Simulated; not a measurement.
Records of electronic-structure calculations.

```cif
data_al7as7h18
_symmetry_space_group_name_H-M 'P 1'
_symmetry_Int_Tables_number 1
_cell_length_a 15.5831
_cell_length_b 16.5449
_cell_length_c 9.8051
_cell_angle_alpha 90.000
_cell_angle_beta 90.000
_cell_angle_gamma 90.000
_cell_volume 2527.96
loop_
_atom_site_label
_atom_site_type_symbol
_atom_site_fract_x
_atom_site_fract_y
_atom_site_fract_z
_atom_site_occupancy
Al1 Al 0.36246 0.42657 0.31876 1
As2 As 0.37445 0.43316 0.57682 1
Al3 Al 0.36389 0.57538 0.65491 1
As4 As 0.37663 0.56865 0.91259 1
Al5 Al 0.63723 0.42724 0.31877 1
As6 As 0.62551 0.43368 0.57686 1
Al7 Al 0.50016 0.35391 0.65529 1
As8 As 0.50038 0.36789 0.91291 1
Al9 Al 0.49989 0.50189 0.03185 1
As10 As 0.49963 0.50189 0.27513 1
Al11 Al 0.49994 0.65146 0.31885 1
As12 As 0.49973 0.63831 0.57687 1
Al13 Al 0.63574 0.57587 0.65520 1
As14 As 0.62289 0.56920 0.91286 1
H15 H 0.37197 0.33452 0.27069 1
H16 H 0.28196 0.47951 0.27076 1
H17 H 0.29737 0.39112 0.64066 1
H18 H 0.27798 0.62194 0.61703 1
H19 H 0.29624 0.53311 0.97605 1
H20 H 0.36927 0.65215 0.97550 1
H21 H 0.62832 0.33512 0.27082 1
H22 H 0.71734 0.48064 0.27053 1
H23 H 0.70282 0.39176 0.64023 1
H24 H 0.50038 0.26050 0.61774 1
H25 H 0.57386 0.32060 0.97573 1
H26 H 0.42788 0.31973 0.97669 1
H27 H 0.58934 0.68978 0.27101 1
H28 H 0.41100 0.69051 0.27056 1
H29 H 0.49947 0.72217 0.64083 1
H30 H 0.72158 0.62258 0.61745 1
H31 H 0.70344 0.53409 0.97649 1
H32 H 0.62972 0.65278 0.97561 1
_calc_subject 'Relaxing H-capped AlAs nanowire along [111] (32 atoms)'
_calc_method 'Kohn-Sham DFT, PBE, PAW (set soft_2), plane waves'
_calc_program 'unnamed code'
_calc_settings_of_one_run 'cutoff 420 eV, 1×1×2 k-mesh, Gaussian occupations, smearing width 0.025 eV'
_calc_cost '3 runs, 64 s in all on 4 threads of Arm Neoverse V2, shared host (the runs of this entry)'
_calc_notes 'The program’s warnings: xc potential rough in thin density.'
_calc_energy_change_in_the_relaxation '-46.23 meV/atom'
_calc_r_m_s_displacement '0.164 Å'
_calc_largest_displacement '0.319 Å'
_calc_free_energy_per_atom '-1188.7818 eV/atom'
_calc_r_m_s_force_component '0.00367 eV/Å'
_calc_spacing_of_highest_filled_and_lowest_empty_level '3.647 eV'
_calc_wall_time_of_the_3_dft_runs '64 s'
```

[Logs are printed without paths, hosts, clocks, repeated set-up lines and the standing remarks that a program may print on its own settings, such as how far it seeks lower states.]

[Hosts, paths, dates, database ids (printed as entryN), source tags and the programs' standing remarks are cut or masked in the printed files.]
